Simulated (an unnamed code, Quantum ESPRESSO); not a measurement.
# Work function of Rh(110), 7 layers, part 3 of 6

How much energy does it take to lift an electron out of Rh(110), 7 layers, and how far do the settings matter?

Quantum ESPRESSO 7.5; plane-wave DFT, PBE, GBRV ultrasoft pseudopotentials; cross-check by the unnamed code with PAW datasets.

So far. Step 5 (Planar and running averages): Where the running mean is not flat inside, average.x's window, rounded to the grid, doesn't match the spacings there. Step 6 (Valence density): The density integrates to 105.000 electrons, as the 105 of the input ask.

### 7. Projections on atomic orbitals

projwfc.x splits the states by atom and orbital; the spilling says how much the atomic basis misses.

pdos.in

```
&projwfc
  prefix = 'scf'
  outdir = './out'
  filpdos = 'pdos'
  Emin = -2.486
  Emax = 9.514
  DeltaE = 0.1
  ngauss = 0
  degauss = 0.01
/
```

Run with:

```sh
OMP_NUM_THREADS=1 mpirun -n 8 projwfc.x -in pdos.in > pdos.out
```

The program printed:

```text
[banner, memory and clock lines left out]
Program PROJWFC v.7.5 starts

          URL

     ./out/scf.save/

     IMPORTANT: XC functional enforced from input :
     Exchange-correlation= PBE
                           (   1   4   3   4   0   0   0)
     Any further DFT definition will be discarded
     Please, verify this is what you really want

     negative rho (up, down):  4.161E-01 0.000E+00

     Gaussian broadening (read from input): ngauss,degauss=   0    0.010000

     Calling projwave ....
     one sub-group per band group will be used

     linear algebra parallelized on   4 procs

  Problem Sizes
  natomwfc =           84
  nx       =           42
  nbnd     =           64
  nkstot   =           30
  npwx     =          937
  nkb      =          161

     Atomic states used for projection
     (read from pseudopotential files):

     state #   1: atom   1 (Rh ), wfc  1 (l=1 m= 1)
     state #   2: atom   1 (Rh ), wfc  1 (l=1 m= 2)
     state #   3: atom   1 (Rh ), wfc  1 (l=1 m= 3)
     state #   4: atom   1 (Rh ), wfc  2 (l=2 m= 1)
     state #   5: atom   1 (Rh ), wfc  2 (l=2 m= 2)
     state #   6: atom   1 (Rh ), wfc  2 (l=2 m= 3)
     state #   7: atom   1 (Rh ), wfc  2 (l=2 m= 4)
     state #   8: atom   1 (Rh ), wfc  2 (l=2 m= 5)
     state #   9: atom   1 (Rh ), wfc  3 (l=0 m= 1)
     state #  10: atom   1 (Rh ), wfc  4 (l=1 m= 1)
     state #  11: atom   1 (Rh ), wfc  4 (l=1 m= 2)
     state #  12: atom   1 (Rh ), wfc  4 (l=1 m= 3)
     state #  13: atom   2 (Rh ), wfc  1 (l=1 m= 1)
     state #  14: atom   2 (Rh ), wfc  1 (l=1 m= 2)
     state #  15: atom   2 (Rh ), wfc  1 (l=1 m= 3)
     state #  16: atom   2 (Rh ), wfc  2 (l=2 m= 1)
     state #  17: atom   2 (Rh ), wfc  2 (l=2 m= 2)
     state #  18: atom   2 (Rh ), wfc  2 (l=2 m= 3)
     state #  19: atom   2 (Rh ), wfc  2 (l=2 m= 4)
     state #  20: atom   2 (Rh ), wfc  2 (l=2 m= 5)
     state #  21: atom   2 (Rh ), wfc  3 (l=0 m= 1)
     state #  22: atom   2 (Rh ), wfc  4 (l=1 m= 1)
     state #  23: atom   2 (Rh ), wfc  4 (l=1 m= 2)
     state #  24: atom   2 (Rh ), wfc  4 (l=1 m= 3)
     state #  25: atom   3 (Rh ), wfc  1 (l=1 m= 1)
     state #  26: atom   3 (Rh ), wfc  1 (l=1 m= 2)
     state #  27: atom   3 (Rh ), wfc  1 (l=1 m= 3)
     state #  28: atom   3 (Rh ), wfc  2 (l=2 m= 1)
     state #  29: atom   3 (Rh ), wfc  2 (l=2 m= 2)
     state #  30: atom   3 (Rh ), wfc  2 (l=2 m= 3)
     state #  31: atom   3 (Rh ), wfc  2 (l=2 m= 4)
     state #  32: atom   3 (Rh ), wfc  2 (l=2 m= 5)
     state #  33: atom   3 (Rh ), wfc  3 (l=0 m= 1)
     state #  34: atom   3 (Rh ), wfc  4 (l=1 m= 1)
     state #  35: atom   3 (Rh ), wfc  4 (l=1 m= 2)
     state #  36: atom   3 (Rh ), wfc  4 (l=1 m= 3)
     state #  37: atom   4 (Rh ), wfc  1 (l=1 m= 1)
     state #  38: atom   4 (Rh ), wfc  1 (l=1 m= 2)
     state #  39: atom   4 (Rh ), wfc  1 (l=1 m= 3)
     state #  40: atom   4 (Rh ), wfc  2 (l=2 m= 1)
     state #  41: atom   4 (Rh ), wfc  2 (l=2 m= 2)
     state #  42: atom   4 (Rh ), wfc  2 (l=2 m= 3)
     state #  43: atom   4 (Rh ), wfc  2 (l=2 m= 4)
     state #  44: atom   4 (Rh ), wfc  2 (l=2 m= 5)
     state #  45: atom   4 (Rh ), wfc  3 (l=0 m= 1)
     state #  46: atom   4 (Rh ), wfc  4 (l=1 m= 1)
     state #  47: atom   4 (Rh ), wfc  4 (l=1 m= 2)
     state #  48: atom   4 (Rh ), wfc  4 (l=1 m= 3)
     state #  49: atom   5 (Rh ), wfc  1 (l=1 m= 1)
     state #  50: atom   5 (Rh ), wfc  1 (l=1 m= 2)
     state #  51: atom   5 (Rh ), wfc  1 (l=1 m= 3)
     state #  52: atom   5 (Rh ), wfc  2 (l=2 m= 1)
     state #  53: atom   5 (Rh ), wfc  2 (l=2 m= 2)
     state #  54: atom   5 (Rh ), wfc  2 (l=2 m= 3)
     state #  55: atom   5 (Rh ), wfc  2 (l=2 m= 4)
     state #  56: atom   5 (Rh ), wfc  2 (l=2 m= 5)
     state #  57: atom   5 (Rh ), wfc  3 (l=0 m= 1)
     state #  58: atom   5 (Rh ), wfc  4 (l=1 m= 1)
     state #  59: atom   5 (Rh ), wfc  4 (l=1 m= 2)
     state #  60: atom   5 (Rh ), wfc  4 (l=1 m= 3)
     state #  61: atom   6 (Rh ), wfc  1 (l=1 m= 1)
     state #  62: atom   6 (Rh ), wfc  1 (l=1 m= 2)
     state #  63: atom   6 (Rh ), wfc  1 (l=1 m= 3)
     state #  64: atom   6 (Rh ), wfc  2 (l=2 m= 1)
     state #  65: atom   6 (Rh ), wfc  2 (l=2 m= 2)
     state #  66: atom   6 (Rh ), wfc  2 (l=2 m= 3)
     state #  67: atom   6 (Rh ), wfc  2 (l=2 m= 4)
     state #  68: atom   6 (Rh ), wfc  2 (l=2 m= 5)
     state #  69: atom   6 (Rh ), wfc  3 (l=0 m= 1)
     state #  70: atom   6 (Rh ), wfc  4 (l=1 m= 1)
     state #  71: atom   6 (Rh ), wfc  4 (l=1 m= 2)
     state #  72: atom   6 (Rh ), wfc  4 (l=1 m= 3)
     state #  73: atom   7 (Rh ), wfc  1 (l=1 m= 1)
     state #  74: atom   7 (Rh ), wfc  1 (l=1 m= 2)
     state #  75: atom   7 (Rh ), wfc  1 (l=1 m= 3)
     state #  76: atom   7 (Rh ), wfc  2 (l=2 m= 1)
     state #  77: atom   7 (Rh ), wfc  2 (l=2 m= 2)
     state #  78: atom   7 (Rh ), wfc  2 (l=2 m= 3)
     state #  79: atom   7 (Rh ), wfc  2 (l=2 m= 4)
     state #  80: atom   7 (Rh ), wfc  2 (l=2 m= 5)
     state #  81: atom   7 (Rh ), wfc  3 (l=0 m= 1)
     state #  82: atom   7 (Rh ), wfc  4 (l=1 m= 1)
     state #  83: atom   7 (Rh ), wfc  4 (l=1 m= 2)
     state #  84: atom   7 (Rh ), wfc  4 (l=1 m= 3)

[... projections of each state ...]
Lowdin Charges:

     Atom #   1: total charge =  14.9124, s =  0.3400,
     Atom #   1: total charge =  14.9124, p =  6.6572, pz=  2.1478, px=  2.2276, py=  2.2818,
     Atom #   1: total charge =  14.9124, d =  7.9152, dz2=  1.5783, dxz=  1.6414, dyz=  1.6592, dx2-y2=  1.5411, dxy=  1.4952,
     Atom #   2: total charge =  15.0459, s =  0.3151,
     Atom #   2: total charge =  15.0459, p =  6.9426, pz=  2.3075, px=  2.3170, py=  2.3182,
     Atom #   2: total charge =  15.0459, d =  7.7882, dz2=  1.6179, dxz=  1.5048, dyz=  1.6161, dx2-y2=  1.5950, dxy=  1.4544,
     Atom #   3: total charge =  14.9999, s =  0.2868,
     Atom #   3: total charge =  14.9999, p =  6.9225, pz=  2.3210, px=  2.2987, py=  2.3028,
     Atom #   3: total charge =  14.9999, d =  7.7906, dz2=  1.4808, dxz=  1.5233, dyz=  1.6518, dx2-y2=  1.6095, dxy=  1.5251,
     Atom #   4: total charge =  14.9877, s =  0.2826,
     Atom #   4: total charge =  14.9877, p =  6.9079, pz=  2.3055, px=  2.3018, py=  2.3006,
     Atom #   4: total charge =  14.9877, d =  7.7972, dz2=  1.5524, dxz=  1.4898, dyz=  1.6496, dx2-y2=  1.6195, dxy=  1.4859,
     Atom #   5: total charge =  14.9999, s =  0.2868,
     Atom #   5: total charge =  14.9999, p =  6.9225, pz=  2.3210, px=  2.2987, py=  2.3028,
     Atom #   5: total charge =  14.9999, d =  7.7906, dz2=  1.4808, dxz=  1.5233, dyz=  1.6518, dx2-y2=  1.6095, dxy=  1.5251,
     Atom #   6: total charge =  15.0459, s =  0.3151,
     Atom #   6: total charge =  15.0459, p =  6.9426, pz=  2.3075, px=  2.3170, py=  2.3182,
     Atom #   6: total charge =  15.0459, d =  7.7882, dz2=  1.6179, dxz=  1.5048, dyz=  1.6161, dx2-y2=  1.5950, dxy=  1.4544,
     Atom #   7: total charge =  14.9124, s =  0.3400,
     Atom #   7: total charge =  14.9124, p =  6.6572, pz=  2.1478, px=  2.2276, py=  2.2818,
     Atom #   7: total charge =  14.9124, d =  7.9152, dz2=  1.5783, dxz=  1.6414, dyz=  1.6592, dx2-y2=  1.5411, dxy=  1.4952,
     Spilling Parameter:   0.0009
```

This step gave:

* spilling of the projection: 9.00e-4

Projected DOS an atom over height of the atomic layer and energy from the Fermi level. Columns are the atomic layers from the bottom up.

Ten even steps from '0' (0.00 states/eV) to '9' (2.26 states/eV), each cell a mean:
```
4444444
8888888
9757579
9546459
8565658
9565659
9654569
8665668
8878788
7789877
6766676
7855587
4754574
3665663
3797973
2587852
1245421
0000000
0000000
0000000
0000000
0000000
```
Columns: height of the atomic layer (Å) from 8.05 to 16.0 (not evenly spaced); rows upwards: energy from the Fermi level (eV) from -8.00 to 1.000.

The atomic orbitals miss 0.1 % of the occupied states; for empty states the projections can miss much more.

### 8. Self-consistent run: open boundaries by the effective screening medium

The effective screening medium with bc1 puts vacuum on both sides and removes the images along the normal. The slab must sit about z = 0, symmetry is kept, and the .esm1 file holds the planar potential.

esm.in

```
&control
  prefix = 'esm'
  outdir = './out'
  pseudo_dir = './pseudo'
  calculation = 'scf'
  tprnfor = .true.
/
&system
  ibrav = 0
  nat = 7
  ntyp = 1
  ecutwfc = 40
  ecutrho = 200
  occupations = 'smearing'
  smearing = 'mv'
  degauss = 0.02
  assume_isolated = 'esm'
  esm_bc = 'bc1'
/
&electrons
  conv_thr = 1e-07
  mixing_beta = 0.4
  electron_maxstep = 120
  mixing_mode = 'local-TF'
/
ATOMIC_SPECIES
  Rh  102.9055  rh_pbe_v1.4.uspp.F.UPF
CELL_PARAMETERS angstrom
  3.80000000000000 0.00000000000000 0.00000000000000
  0.00000000000000 2.68700576850888 0.00000000000000
  0.00000000000000 0.00000000000000 24.06101730552664
ATOMIC_POSITIONS crystal
  Rh  0.000000000000 0.000000000000 -0.165251758300
  Rh  0.500000000000 0.500000000000 -0.114215973000
  Rh  0.000000000000 0.000000000000 -0.055837326700
  Rh  0.500000000000 0.500000000000 -0.000000000000
  Rh  0.000000000000 0.000000000000 0.055837326700
  Rh  0.500000000000 0.500000000000 0.114215973000
  Rh  0.000000000000 0.000000000000 0.165251758300
K_POINTS automatic
  8 10 1 0 0 0
```

Run with:

```sh
OMP_NUM_THREADS=1 mpirun -n 8 pw.x -nk 4 -in esm.in > esm.out
```

The program printed:

```text
[banner, memory and clock lines left out]
Program PWSCF v.7.5 starts
[citation notice left out]

[...]
Message from routine setup:
[...]
bravais-lattice index     =            0
     lattice parameter (alat)  =       7.1810  a.u.
     unit-cell volume          =    1657.9170 (a.u.)^3
     number of atoms/cell      =            7
     number of atomic types    =            1
     number of electrons       =       105.00
     number of Kohn-Sham states=           64
     kinetic-energy cutoff     =      40.0000  Ry
     charge density cutoff     =     200.0000  Ry
     scf convergence threshold =      1.0E-07
     mixing beta               =       0.4000
     number of iterations used =            8  local-TF  mixing
     Exchange-correlation=  SLA  PW   PBX  PBC
                           (   1   4   3   4   0   0   0)

     Effective Screening Medium Method
     Boundary Conditions: Vacuum-Slab-Vacuum
     total charge in unit cell        =   0.0000
     grid points for fit at edges     =        4

[...]
PseudoPot. # 1 for Rh read from file:
     ./pseudo/rh_pbe_v1.4.uspp.F.UPF
     Pseudo is Ultrasoft + core correction, Zval = 15.0
     Generated by new atomic code, or converted to UPF format
     Using radial grid of  969 points,  7 beta functions with:
                l(1) =   0
                l(2) =   0
                l(3) =   1
                l(4) =   1
                l(5) =   2
                l(6) =   2
                l(7) =   2
     Q(r) pseudized with  8 coefficients,  rinner =    1.200   1.200   1.200
                                                       1.200   1.200

     atomic species   valence    mass     pseudopotential
     Rh               15.00   102.90550     Rh( 1.00)

      8 Sym. Ops., with inversion, found

[...]
number of k points=    30  Marzari-Vanderbilt smearing, width (Ry)=  0.0200
[...]
Dense  grid:    79211 G-vectors     FFT dimensions: (  36,  24, 216)

     Smooth grid:    56639 G-vectors     FFT dimensions: (  30,  24, 192)

     Initial potential from superposition of free atoms

     starting charge     101.4993, renormalised to     105.0000

     negative rho (up, down):  4.059E-01 0.000E+00
     Starting wfcs are   84 randomized atomic wfcs

     Self-consistent Calculation

     iteration #  1     ecut=    40.00 Ry     beta= 0.40
     Davidson diagonalization with overlap
     ethr =  1.00E-02,  avg # of iterations =  2.3

     negative rho (up, down):  4.153E-01 0.000E+00

     total energy              =   -1198.14394390 Ry
     estimated scf accuracy    <       3.51223062 Ry

     iteration #  2     ecut=    40.00 Ry     beta= 0.40
[...]
negative rho (up, down):  4.237E-01 0.000E+00

[...]
total energy              =   -1198.04781456 Ry
     estimated scf accuracy    <       1.24287031 Ry

     iteration #  3     ecut=    40.00 Ry     beta= 0.40
[...]
negative rho (up, down):  4.355E-01 0.000E+00

[...]
total energy              =   -1197.87495577 Ry
     estimated scf accuracy    <       0.54567868 Ry

     iteration #  4     ecut=    40.00 Ry     beta= 0.40
[...]
c_bands:  2 eigenvalues not converged
[...]
negative rho (up, down):  4.348E-01 0.000E+00

[...]
total energy              =   -1198.11472245 Ry
     estimated scf accuracy    <       0.08337440 Ry

     iteration #  5     ecut=    40.00 Ry     beta= 0.40
[...]
c_bands:  2 eigenvalues not converged
     c_bands:  2 eigenvalues not converged
     c_bands:  1 eigenvalues not converged
     c_bands:  3 eigenvalues not converged
     c_bands:  1 eigenvalues not converged
     c_bands:  2 eigenvalues not converged
     c_bands:  2 eigenvalues not converged
[...]
negative rho (up, down):  4.339E-01 0.000E+00

[...]
total energy              =   -1198.16176190 Ry
     estimated scf accuracy    <       0.01281237 Ry

     iteration #  6     ecut=    40.00 Ry     beta= 0.40
[...]
c_bands:  2 eigenvalues not converged
     c_bands:  2 eigenvalues not converged
     c_bands:  2 eigenvalues not converged
     c_bands:  2 eigenvalues not converged
     c_bands:  3 eigenvalues not converged
[...]
negative rho (up, down):  4.350E-01 0.000E+00

[...]
total energy              =   -1198.16749948 Ry
     estimated scf accuracy    <       0.01868569 Ry

[...]
iteration # 17     ecut=    40.00 Ry     beta= 0.40
[...]
negative rho (up, down):  4.160E-01 0.000E+00

[...]
total energy              =   -1198.17726997 Ry
     estimated scf accuracy    <       0.00001511 Ry

     iteration # 18     ecut=    40.00 Ry     beta= 0.40
[...]
negative rho (up, down):  4.160E-01 0.000E+00

[...]
total energy              =   -1198.17724280 Ry
     estimated scf accuracy    <       0.00000728 Ry

     iteration # 19     ecut=    40.00 Ry     beta= 0.40
[...]
negative rho (up, down):  4.161E-01 0.000E+00

[...]
total energy              =   -1198.17718578 Ry
     estimated scf accuracy    <       0.00000188 Ry

     iteration # 20     ecut=    40.00 Ry     beta= 0.40
[...]
negative rho (up, down):  4.161E-01 0.000E+00

[...]
End of self-consistent calculation

          k = 0.0000 0.0000 0.0000 (  7079 PWs)   bands (ev):

   -51.6948 -51.6107 -51.5836 -51.4663 -51.4598 -51.3906 -51.3203 -51.2817
   -51.2778 -51.2713 -51.2172 -51.1610 -51.1379 -51.0982 -51.0905 -50.7528
   -50.7527 -50.7248 -50.7247 -50.7113 -50.7030 -12.1937 -11.0546 -10.7048
   -10.2744 -10.1734  -9.7286  -9.4702  -9.3445  -8.7746  -8.5138  -8.3112
    -8.1566  -7.9695  -7.8364  -7.6560  -7.5718  -7.5689  -7.1933  -7.1706
    -7.1024  -7.0390  -6.5474  -6.4609  -6.3180  -5.9429  -5.8855  -5.8374
    -5.6698  -5.5805  -5.5629  -5.4295  -4.9793  -4.8286  -4.5790  -4.4151
    -4.3263  -3.9962  -3.9074  -3.7553  -2.1835  -0.4059  -0.3857  -0.3447

          k = 0.0000 0.1414 0.0000 (  7073 PWs)   bands (ev):

   -51.6767 -51.5965 -51.5882 -51.4709 -51.4513 -51.3961 -51.3564 -51.2976
   -51.2818 -51.2783 -51.2455 -51.1797 -51.1492 -51.1295 -51.1074 -50.7609
   -50.7607 -50.7560 -50.7558 -50.7061 -50.6986 -11.9345 -10.8346 -10.4990
   -10.1237  -9.9574  -9.5859  -9.2580  -9.2459  -8.7894  -8.5974  -8.4593
    -8.2077  -8.1810  -8.1657  -8.0189  -7.5226  -7.4938  -7.3461  -7.2644
    -6.9831  -6.8838  -6.5050  -6.3394  -6.2089  -6.0073  -5.9436  -5.8151
    -5.7167  -5.5688  -5.3259  -5.2782  -5.1206  -4.7253  -4.6780  -4.5321
    -4.4202  -4.1542  -3.7901  -3.7579  -2.0157  -0.2242  -0.1749   0.5838

[...]
the Fermi energy is    -4.7158 ev

!    total energy              =   -1198.17718500 Ry
     estimated scf accuracy    <          8.8E-09 Ry
     smearing contrib. (-TS)   =      -0.00182729 Ry
     internal energy E=F+TS    =   -1198.17535771 Ry

     The total energy is F=E-TS. E is the sum of the following terms:
     one-electron contribution =   22251.04907221 Ry
     hartree contribution      =  -11130.03390940 Ry
     xc contribution           =    -209.41442921 Ry
     ewald contribution        =  -12109.77609131 Ry

     convergence has been achieved in  20 iterations

     negative rho (up, down):  4.161E-01 0.000E+00

     Forces acting on atoms (cartesian axes, Ry/au):

     atom    1 type  1   force =     0.00000000    0.00000000   -0.00104284
     atom    2 type  1   force =     0.00000000    0.00000000   -0.00064624
     atom    3 type  1   force =     0.00000000    0.00000000    0.00121405
     atom    4 type  1   force =     0.00000000    0.00000000    0.00000000
     atom    5 type  1   force =     0.00000000    0.00000000   -0.00121405
     atom    6 type  1   force =     0.00000000    0.00000000    0.00064624
     atom    7 type  1   force =     0.00000000    0.00000000    0.00104284

     Total force =     0.002441     Total SCF correction =     0.000367
     SCF correction compared to forces is large: reduce conv_thr to get better values

[...]
```

Numbers from this step:

```
Fermi energy                                                   : -4.716 eV
vacuum line at the lower end of the cell, over the Fermi level : 4.716 eV
vacuum line at the upper end of the cell, over the Fermi level : 4.716 eV
```

The potential energy, planar mean oscillates, so the rows of the table below give means over windows of 1.34 Å about each position, cut where the curve ends. Its maxima inside the range that stand out by 2 % of the span (Å: eV): -3.5: -10.4, -2.0: -7.94, -0.7: -8.89, 0.7: -8.89, 2.0: -7.94, 3.5: -10.4. Its minima: -3.9: -10.9, -2.8: -11.4, -1.3: -11.1, 0.0: -11.2, 1.3: -11.1, 2.8: -11.4, 3.9: -10.9.

Electrostatic potential energy of an electron; zero at the Fermi level. Potential energy, planar mean against z; means over each step:

z (Å), potential energy, planar mean (eV) and a bar from the least value:
```
   -11.36        4.7 ##############################
   -10.02        4.7 ##############################
    -8.68        4.7 ##############################
    -7.34        4.7 ##############################
    -6.00        4.4 #############################
    -4.66       -2.7 ################
    -3.32      -10.8 
    -1.98       -9.4 ###
    -0.64      -10.0 ##
     0.70       -9.9 ##
     2.04       -9.4 ###
     3.38      -10.7 
     4.72       -2.1 #################
     6.06        4.5 #############################
     7.40        4.7 ##############################
     8.74        4.7 ##############################
    10.08        4.7 ##############################
    11.42        4.7 ##############################
```

The vacuum levels are read from the outermost 0.7 Å of the cell on either side.

The run needed 20 iterations to bring the estimated error under 1e-07 Ry; the largest force on any atom, held or free, is 0.03 eV/Å.

The upper level is 4.716 eV against 4.717 eV from the periodic run.

(Part 3 of 6 ends here.)

[Logs are printed without paths, hosts, clocks, repeated set-up lines and the standing remarks that a program may print on its own settings, such as how far it seeks lower states.]

[Hosts, paths, dates, database ids (printed as entryN), source tags and the programs' standing remarks are cut or masked in the printed files.]

[Maps of the electrostatic potential energy from the unnamed code leave out the sawtooth potential of an applied field or a dipole correction, so their vacuum need not be flat; planar profiles and work functions include it.]
